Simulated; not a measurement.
# GeCl2 (model cell, started as fluorite), mode at q = (0, 0.25, 0.25) of 78.6i cm⁻¹, pattern of space group no. 63: energy from the parent against largest atomic shift, fitted and tested on a withheld row

System: GeCl2 (model cell, started as fluorite), mode at q = (0, 0.25, 0.25) of 78.6i cm⁻¹, pattern of space group no. 63, 4 Ge and 8 Cl in the cell. Cell as run: a = 4.589, b = 4.589, c = 12.980 Å, angles 90.0, 90.0, 90.0°, 12 atoms. From the study “GeCl2 (model cell, started as fluorite): following an unstable mode”.

Method: DFT PBEsol, scalar-relativistic, plane waves, PAW. Settings shared by all rows: cutoff 420 eV. Each path keeps the symmetry of its pattern, so a lower phase may lie along a pattern not tried. The starting cell was built on a prototype and not taken from a measurement, so the phase need not exist.

The table, with one value held back:

| largest atomic shift (Å) | energy from the parent (meV/atom) |
| --- | --- |
| 0 | 0.00 |
| 0.04 | -0.33 |
| 0.08 | -1.25 |
| 0.14 | -3.16 |
| 0.22 | ? |
| 0.32 | 2.44 |
| 0.45 | 38.99 |

Fit the rows given and predict the energy from the parent at largest atomic shift = 0.22 Å.

**Law.** Measured from the parent, where it is zero, the energy is expanded in even powers of the amplitude, as for a mode whose two signs are alike. In symbols, E = c2 u² + c4 u⁴ + c6 u⁶, with energy from the parent in meV/atom.

**Fit.** Least squares on 5 rows gives c2 = -211.173, c4 = 2603.14 and c6 = -3009.77.

| largest atomic shift (Å) | computed | fit | computed − fit |
| --- | --- | --- | --- |
| 0.04 | -0.33 | -0.331 | 0.001 |
| 0.08 | -1.25 | -1.246 | -0.004 |
| 0.14 | -3.16 | -3.162 | 0.002 |
| 0.32 | 2.44 | 2.440 | 0.000 |
| 0.45 | 38.99 | 38.990 | 0.000 |

The quadratic term is negative, so the parent is unstable along this mode; the fit's minimum lies at u = 0.21 Å, 4.51 meV/atom down.

**Prediction.** At largest atomic shift = 0.22 Å the law predicts -4.464 meV/atom. The computed value is -4.41 meV/atom, 0.054 above the prediction. The row lies between fitted rows, so this is an interpolation. The miss is 25 times the rms residual of the fit, 0.002.

Wall times in the study that this comes from, which may hold more runs than are used here (PBEsol, GeCl2, cutoff 420 eV), all on 4 threads of Arm Neoverse V2, shared host:

| run | atoms | k-mesh | q-mesh | runs | wall time |
| --- | --- | --- | --- | --- | --- |
| SCF | 3 | 6×6×6 | – | 1 | 0.42 s |
| cell relaxation | 3 | 6×6×6 | – | 1 | 1.5 s |
| cell relaxation | 3 | 8×8×8 | – | 1 | 1.3 s |
| SCF | 3 | 8×8×8 | – | 1 | 0.59 s |
| DFPT phonons and Raman tensors | 3 | 8×8×8 | – | 1 | 85 s |
| DFPT phonons | 3 | 8×8×8 | 4×4×4 | 1 | 2.1 min |
| SCF | 12 | 6×6×2 | – | 7 | 3.5 to 5 s each |

[Hosts, paths, dates, database ids (printed as entryN), source tags and the programs' standing remarks are cut or masked in the printed files.]
